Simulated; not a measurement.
# Calculated records

```json
{"subject": "Simulated STM of Pt(111)-(√3×√3)R30°-C, hcp site", "lattice_ang": [[4.801, 0.0, 0.0], [2.4005, 4.1578, 0.0], [0.0, 0.0, 25.2433]], "atoms": [["Pt", 1.0, 0.0, 0.3367], ["Pt", 0.3333, 0.3333, 0.3367], ["Pt", 0.6667, 0.6667, 0.3367], ["Pt", 1.0, 0.6667, 0.4264], ["Pt", 0.3333, 0.0, 0.4264], ["Pt", 0.6667, 0.3333, 0.4264], ["Pt", 1.0, 0.3333, 0.5199], ["Pt", 0.3333, 0.6667, 0.5199], ["Pt", 0.6667, 0.0, 0.5164], ["Pt", 0.0044, 0.0, 0.6143], ["Pt", 0.3289, 0.3377, 0.6143], ["Pt", 0.6667, 0.6623, 0.6143], ["C", 0.6667, 0.0, 0.6552]], "method": "plane-wave DFT, PBE, built-in PAW; Tersoff-Hamann images (and 1 further level or step)", "program": "unnamed code", "settings_of_one_run": "cutoff 420 eV, 18×18×1 k-mesh, Fermi-Dirac occupations, smearing width 0.05 eV, surface Pt(111)-(√3×√3)R30°-C, hcp site, biases (-0.1, -0.5, -1, 0.1, 0.5, 1) V, heights (3, 4.5) Å, PAW set soft 2", "cost": "3 runs, 6.8 min in all on 4 threads of Arm Neoverse N1, shared host (the runs of this entry)", "notes": "The program’s warnings: xc potential rough in thin density. Windows of 0.1 eV or less hold few states of the mesh, so their images are sensitive to sampling. The in-plane cell was held at the value typed in, not relaxed. Spin-orbit coupling is left out, which matters for the bands of elements this heavy.", "results": {"work_function": "5.75 eV", "filled_states_sample_bias_minus_0p1_v_setpoint_the_mean_density_at_3_a": "corrugation 0.60 Å, highest over C", "filled_states_sample_bias_minus_0p1_v_setpoint_the_mean_density_at_4p5_a": "corrugation 0.37 Å, highest over C", "filled_states_sample_bias_minus_0p5_v_setpoint_the_mean_density_at_3_a": "corrugation 0.72 Å, highest over C", "filled_states_sample_bias_minus_0p5_v_setpoint_the_mean_density_at_4p5_a": "corrugation 0.43 Å, highest over C", "filled_states_sample_bias_minus_1_v_setpoint_the_mean_density_at_3_a": "corrugation 0.64 Å, highest over C", "filled_states_sample_bias_minus_1_v_setpoint_the_mean_density_at_4p5_a": "corrugation 0.39 Å, highest over C", "empty_states_sample_bias_plus_0p1_v_setpoint_the_mean_density_at_3_a": "corrugation 0.69 Å, highest over C", "empty_states_sample_bias_plus_0p1_v_setpoint_the_mean_density_at_4p5_a": "corrugation 0.34 Å, highest over C", "empty_states_sample_bias_plus_0p5_v_setpoint_the_mean_density_at_3_a": "corrugation 0.63 Å, highest over C", "empty_states_sample_bias_plus_0p5_v_setpoint_the_mean_density_at_4p5_a": "corrugation 0.39 Å, highest over C", "empty_states_sample_bias_plus_1_v_setpoint_the_mean_density_at_3_a": "corrugation 0.62 Å, highest over C", "empty_states_sample_bias_plus_1_v_setpoint_the_mean_density_at_4p5_a": "corrugation 0.38 Å, highest over C"}}
```

[Logs are printed without paths, hosts, clocks, repeated set-up lines and the standing remarks that a program may print on its own settings, such as how far it seeks lower states.]

[Hosts, paths, dates, database ids (printed as entryN), source tags and the programs' standing remarks are cut or masked in the printed files.]
